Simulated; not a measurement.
# What other settings do to the phonons of Cu2IF (built on the sites of a database entry of CuI), part 2 of 2

Wanted: the effect of changed and faulty phonon settings on Cu2IF (built on the sites of a database entry of CuI).

DFT PBEsol, scalar-relativistic, plane waves, PAW.

So far. Step 2 (Zone-centre response): Before it was imposed, the acoustic sum rule was missed by 9.3e-5 eV/Å² and the charge sum rule by 0.0018 e. Small misses are needed for a sound result but don't prove that mesh and cutoff are converged. The lowest optical mode is real, 31.1 cm⁻¹.

The structure was built from a prototype and need not be the compound's stable phase.

**4. Test: a typed displacement of 0.002 Å**

The change under test: a typed displacement of 0.002 Å. A short step drowns in force noise and a long one picks up anharmonic terms. Against the base run the input also has finite displacements, to which this key belongs, in place of linear response, in the unit cell and no field response.

input.yaml reads:

```yaml
crystal:
  lattice:
    - [2.5783098315, -3.2819250797, 0.0]
    - [2.5783098315, 3.2819250797, 0.0]
    - [0.0, 0.0, 4.2670390829]
  atoms:
    - { symbol: Cu, position: [0.3804198733, 0.6195801267, 0.75] }
    - { symbol: Cu, position: [0.5697015661, 0.4302984339, 0.25] }
    - { symbol: I, position: [0.7843298034, 0.2156701966, 0.75] }
    - { symbol: F, position: [0.2655487573, 0.7344512427, 0.25] }
kpoints:
  mp_grid: { grid: [8, 8, 8] }
hamiltonian:
  xc: pbesol
scf:
  occupations: { method: fixed }
output:
  eigenvalues: true
phonons:
  method: fd
  supercell: [1, 1, 1]
  amplitude: 0.002
```

Command:

```
> dft run input.yaml --threads 8 --pin off --max-ram 14336MiB --backend cpu --events-out ev --progress --plain --runs-dir out
```

Numbers of over 12 decimals in the logs are rounded to 6 here.

What it wrote:

```text
[...]
Crystal: 4 atoms, lattice volume = 72.214 Å³
Basis set: ecut = 420 eV, 1377 PW (Γ), exchange–correlation on 60×60×60 points (8 copies of the dense FFT grid, shifted against one another)
Bands: 38, of which v1, the nominal top of the filled ones, is band 31 counted from 1 (30 counted from 0)
Symmetry: 4 space group operations
k-points: 105 of 512 (time reversal used)
[...]
SCF iter   1: F=—  HF=-21409.165604 eV  |F-HF|=—  |Δ(HF+E_count)|=         —  Δρ=1.47e-2  dr2=9.33e-2  ethr=1.77e-3  ⟨swp⟩=5.0  Hψ=14097  notcnv=0  defer=520
[...]
SCF iter  14: F=-21409.141916 eV  HF=-21409.141916 eV  |F-HF|=3.64e-12  |Δ(HF+E_count)|=  3.64e-11  Δρ=1.56e-7  dr2=1.19e-11  ethr=1.00e-12  ⟨swp⟩=12.3  Hψ=21609  notcnv=0
SCF 1 converged in 14 iterations: F = -21409.141916 eV  dr2 = 1.19e-11
[...]
Symmetry: 2 space group operations
k-points: 170 of 512 (time reversal used)
[...]
iter 1 solved again at ethr=7.75e-8 eV; its pass at ethr=3.10e-3 eV (dr2=4.80e-5 eV) is discarded
[...]
SCF iter   9: F=-21409.141914 eV  HF=-21409.141914 eV  |F-HF|=7.28e-12  |Δ(HF+E_count)|=  2.91e-11  Δρ=8.68e-8  dr2=3.64e-12  ethr=1.00e-12  ⟨swp⟩=6.0  Hψ=27140  notcnv=0
SCF 2 converged in 9 iterations: F = -21409.141914 eV  dr2 = 3.64e-12
k-points: 150 of 512 (time reversal used)
[...]
SCF iter  11: F=-21409.141910 eV  HF=-21409.141910 eV  |F-HF|=3.64e-12  |Δ(HF+E_count)|=  1.46e-11  Δρ=3.26e-8  dr2=6.50e-13  ethr=1.00e-12  ⟨swp⟩=4.9  Hψ=23985  notcnv=0
SCF 3 converged in 11 iterations: F = -21409.141910 eV  dr2 = 6.50e-13
[...]
SCF iter   5: F=-21409.141910 eV  HF=-21409.141910 eV  |F-HF|=3.64e-12  |Δ(HF+E_count)|=  3.64e-12  Δρ=8.37e-8  dr2=3.08e-12  ethr=1.00e-12  ⟨swp⟩=5.1  Hψ=26837  notcnv=0
SCF 4 converged in 5 iterations: F = -21409.141910 eV  dr2 = 3.08e-12
[...]
SCF iter   1: F=—  HF=-21409.141925 eV  |F-HF|=—  |Δ(HF+E_count)|=         —  Δρ=1.51e-4  dr2=1.62e-5  ethr=7.50e-9  ⟨swp⟩=3.3  Hψ=27768  notcnv=0  defer=455
eigensolver tolerance schedule calibrated: the retry pair's looser diagonalisation under-reported the residual by θ = 0.71 (0.13/decade); ethr = c·dr2/N_el runs at the constant in force after the calibration composes with the one it found (an armed cap, an earlier calibration), c = 6.2e-2
SCF iter   2: F=—  HF=-21409.141914 eV  |F-HF|=—  |Δ(HF+E_count)|=   1.13e-5  Δρ=8.17e-5  dr2=5.25e-6  ethr=7.50e-9  ⟨swp⟩=2.0  Hψ=8680  notcnv=0  defer=469
[...]
SCF iter  10: F=-21409.141912 eV  HF=-21409.141912 eV  |F-HF|=7.28e-12  |Δ(HF+E_count)|=  7.28e-12  Δρ=5.22e-8  dr2=2.23e-12  ethr=1.00e-12  ⟨swp⟩=4.9  Hψ=27181  notcnv=0
SCF 5 converged in 10 iterations: F = -21409.141912 eV  dr2 = 2.23e-12
[...]
SCF iter  11: F=-21409.141910 eV  HF=-21409.141910 eV  |F-HF|=7.28e-12  |Δ(HF+E_count)|=  3.64e-12  Δρ=2.85e-8  dr2=6.85e-13  ethr=1.00e-12  ⟨swp⟩=5.8  Hψ=22969  notcnv=0
SCF 6 converged in 11 iterations: F = -21409.141910 eV  dr2 = 6.85e-13
[...]
SCF iter   6: F=-21409.141910 eV  HF=-21409.141910 eV  |F-HF|=3.64e-12  |Δ(HF+E_count)|=    0.00e0  Δρ=7.53e-8  dr2=2.28e-12  ethr=1.00e-12  ⟨swp⟩=4.9  Hψ=23690  notcnv=0
SCF 7 converged in 6 iterations: F = -21409.141910 eV  dr2 = 2.28e-12
[...]
SCF iter   9: F=-21409.141916 eV  HF=-21409.141916 eV  |F-HF|=0.00e0  |Δ(HF+E_count)|=  7.28e-12  Δρ=6.76e-8  dr2=2.69e-12  ethr=1.00e-12  ⟨swp⟩=5.0  Hψ=28928  notcnv=0
SCF 8 converged in 9 iterations: F = -21409.141916 eV  dr2 = 2.69e-12
[...]
SCF iter  10: F=-21409.141904 eV  HF=-21409.141904 eV  |F-HF|=3.64e-12  |Δ(HF+E_count)|=  7.28e-12  Δρ=5.04e-8  dr2=2.10e-12  ethr=1.00e-12  ⟨swp⟩=5.1  Hψ=25176  notcnv=0
SCF 9 converged in 10 iterations: F = -21409.141904 eV  dr2 = 2.10e-12
[...]
SCF iter   7: F=-21409.141905 eV  HF=-21409.141905 eV  |F-HF|=3.64e-12  |Δ(HF+E_count)|=  7.28e-12  Δρ=5.83e-8  dr2=1.50e-12  ethr=1.00e-12  ⟨swp⟩=5.1  Hψ=22719  notcnv=0
SCF 10 converged in 7 iterations: F = -21409.141905 eV  dr2 = 1.50e-12
[...]
SCF iter  10: F=-21409.141908 eV  HF=-21409.141908 eV  |F-HF|=0.00e0  |Δ(HF+E_count)|=  7.28e-12  Δρ=3.49e-8  dr2=7.00e-13  ethr=1.00e-12  ⟨swp⟩=5.2  Hψ=25875  notcnv=0
SCF 11 converged in 10 iterations: F = -21409.141908 eV  dr2 = 7.00e-13
[...]
SCF iter  10: F=-21409.141908 eV  HF=-21409.141908 eV  |F-HF|=3.64e-12  |Δ(HF+E_count)|=    0.00e0  Δρ=3.84e-8  dr2=7.80e-13  ethr=1.00e-12  ⟨swp⟩=5.4  Hψ=22820  notcnv=0
SCF 12 converged in 10 iterations: F = -21409.141908 eV  dr2 = 7.80e-13
[...]
SCF iter   6: F=-21409.141907 eV  HF=-21409.141907 eV  |F-HF|=3.64e-12  |Δ(HF+E_count)|=  3.64e-12  Δρ=4.18e-8  dr2=8.22e-13  ethr=1.00e-12  ⟨swp⟩=5.2  Hψ=22994  notcnv=0
SCF 13 converged in 6 iterations: F = -21409.141907 eV  dr2 = 8.22e-13
SCF converged after 14 iterations
Free energy (F): -21409.141916 eV
[...]
Internal energy: -21409.141916 eV  (E = F + TS)
E sigma→0 (E₀):  -21409.141916 eV
Fermi energy:    9.558664 eV
[...]
--- Forces (eV/Å), atoms counted from 1 ---
  atom   1  Cu    -0.00000000     0.00017458    -0.00000000
  atom   2  Cu     0.00000000    -0.00028419    -0.00000000
  atom   3  I     -0.00000000     0.00021594     0.00000000
  atom   4  F     -0.00000000    -0.00010646    -0.00000000
  max |Σ_I F_I| component: 1.21e-7 eV/Å
--- Band table (eV; the first three rows and the last of 105) ---
  k-point 0: bands = [... 27 lower, 8.2034, 8.6380, 8.9841, 9.3434, 10.0749, 12.1705, 13.0061, 16.0713, ... 3 higher]
  k-point 1: bands = [... 27 lower, 8.2157, 8.6120, 8.8038, 9.2899, 10.3485, 12.7193, 13.1492, 16.1794, ... 3 higher]
  k-point 2: bands = [... 27 lower, 8.2700, 8.5427, 8.5770, 9.1469, 10.9488, 13.5720, 13.8845, 16.0779, ... 3 higher]
  k-point 104: bands = [... 27 lower, 8.2081, 8.4595, 8.4965, 8.5960, 12.1482, 12.2030, 14.4329, 17.1697, ... 3 higher]
--- Phonons: 12 displaced members + reference (amplitude 0.002 Å, Σ member SCF iterations 104) ---
  symmetry images taken by strict's conditions (phonons.symmetry_images: auto; settled by no image being taken that strict refuses)
  ASR residual: 4.552e-4 → 0.000e0 eV/Å²; symmetrization residual: 1.069e-4 eV/Å²
  largest component of a force at the reference: 2.8e-4 eV/Å
  ASR residual per site (eV/Å²): 2.59e-4 4.55e-4 2.69e-4 1.34e-4
[...]
density of states and harmonic sums: on the 15×15×15 q-mesh, interpolated from the force constants of a 1×1×1 supercell (no non-analytic term)
  largest difference from the sums on the solved wave vectors: F 4.84e-1 eV, S 7.00e-4 and C_V 2.17e-4 eV/K
  zero-point energy: 0.083715 eV/cell   skipped modes (ω ≤ 0): 266, of them read as no rigid motion or as one in doubt: 263 (4.853e-1 modes/cell left out, lowest -88.93 cm⁻¹)   left out of the sums: 4.05e-2 of the cell's modes: C_V's classical limit lies that fraction below 3 k_B per atom; for a crystal, a wire or a layer, F and S can be off by more, and a phonons.interpolated_qmesh denser along its periods is the remedy for the sampling
```

The job ended after 64 s (8 threads of Arm Neoverse V2, shared host; peak memory 0.74 GiB).

Numbers from this step:

| Property | Result |
| --- | --- |
| sum-rule residual before enforcement | 4.55e-4 eV/Å² |

Without the LO-TO term. Patterns of degenerate modes are one choice out of their space. The modes at Γ (shares of kinetic energy by element, %):

```tsv
mode	frequency (cm⁻¹)	symmetry	Cu %	I %	F %
1	0.0	acoustic	47	46	7
2	0.0	acoustic	47	46	7
3	0.0	acoustic	47	46	7
4	31.1	B1	36	9	55
5	34.5	B2	80	13	7
6	87.0	B2	50	3	47
7	116.5	B1	43	33	24
8	119.0	A1	93	3	3
9	133.1	A1	43	50	7
10	152.4	B2	23	37	39
11	208.7	B1	75	11	14
12	306.1	A1	17	0	83
```

With finite displacements and a typed displacement of 0.002 Å in place of linear response, the modes at Γ move by less than 0.1 cm⁻¹.

**5. Outcome**

```json
{"highest optical mode at the zone centre (no LO-TO term), base": "306 cm⁻¹", "lowest optical zone-centre mode, base": "31.1 cm⁻¹", "highest optical mode at the zone centre (no LO-TO term), a typed displacement of 0.002 Å": "306 cm⁻¹", "lowest optical zone-centre mode, a typed displacement of 0.002 Å": "31.1 cm⁻¹"}
```

What this shows: With Raman on, field off the run was refused at the start: Raman tensors without the field response. With finite displacements and a typed displacement of 0.002 Å in place of linear response, the modes at Γ move by less than 0.1 cm⁻¹. With the field response the log warns that the k mesh is coarse for the force constants too, so the frequencies may not be converged. Spin-orbit coupling is left out, which can matter for the heavy elements here. The starting cell was built on a prototype and not taken from a measurement, so the phase need not exist. These are harmonic frequencies at zero temperature: anharmonic shifts, linewidths and thermal expansion are left out.

[Logs are printed without paths, hosts, clocks, repeated set-up lines and the standing remarks that a program may print on its own settings, such as how far it seeks lower states.]

[Hosts, paths, dates, database ids (printed as entryN), source tags and the programs' standing remarks are cut or masked in the printed files.]
